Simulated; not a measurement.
Records of electronic-structure calculations.

```cif
data_hf2nf2
_symmetry_space_group_name_H-M 'P 1'
_symmetry_Int_Tables_number 1
_cell_length_a 3.2187
_cell_length_b 3.2187
_cell_length_c 33.2000
_cell_angle_alpha 90.000
_cell_angle_beta 90.000
_cell_angle_gamma 120.000
_cell_volume 297.88
loop_
_atom_site_label
_atom_site_type_symbol
_atom_site_fract_x
_atom_site_fract_y
_atom_site_fract_z
_atom_site_occupancy
N1 N 0.00000 0.00000 0.30120 1
Hf2 Hf 0.33333 0.66667 0.33557 1
Hf3 Hf 0.66667 0.33333 0.26684 1
F4 F 0.66667 0.33333 0.37556 1
F5 F 0.33333 0.66667 0.22685 1
_calc_subject 'Lattice dynamics of Hf2NF2 monolayer'
_calc_method 'DFT PBEsol, scalar-relativistic, plane waves, PAW'
_calc_program 'unnamed code'
_calc_settings_of_one_run 'cutoff 420 eV, 12×12×1 k-mesh, 4×4×1 q-mesh, Methfessel-Paxton occupations, smearing width 0.15 eV'
_calc_cost '2 runs, 12 min in all on 8 threads of Arm Neoverse V2, shared host (the runs of this entry)'
_calc_notes 'Values taken over the cell’s volume include its vacuum. The program’s warnings: eigensolver not converged, symmetry narrowed by fft grid and vibrations at or below zero. With no gap, or one that is small against the smearing, the frequencies hang on the k mesh and the smearing, most of all near Kohn anomalies. The phonon runs are without spin polarisation, although the cell has an odd electron count. In a sheet or slab the interpolated bending branch near Γ is rough, since the rotational sum rule isn’t imposed. Spin-orbit coupling is left out, which can matter for the heavy elements here. A phonon run warned that its eigensolver left some bands unconverged in a pass. The starting cell was built on a prototype and not taken from a measurement. These are harmonic frequencies at zero temperature: anharmonic shifts, linewidths and thermal expansion are left out.'
_calc_space_group_within_0p01_a 'P-3m1'
_calc_area_per_atom '1.79 Å²'
_calc_electronic_character 'no gap on this mesh'
_calc_highest_optical_mode_at_the_zone_centre_no_lo_to_term '653 cm⁻¹'
_calc_lowest_optical_zone_centre_mode '128 cm⁻¹'
_calc_lowest_mode_on_the_q_mesh_acoustic_modes_at_gamma_apart '57.8 cm⁻¹'
_calc_highest_frequency_on_the_path_or_at_a_solved_wavevector '654 cm⁻¹'
_calc_imaginary_modes_on_the_4x4x1_q_mesh 'none'
```

[Logs are printed without paths, hosts, clocks, repeated set-up lines and the standing remarks that a program may print on its own settings, such as how far it seeks lower states.]

[Hosts, paths, dates, database ids (printed as entryN), source tags and the programs' standing remarks are cut or masked in the printed files.]
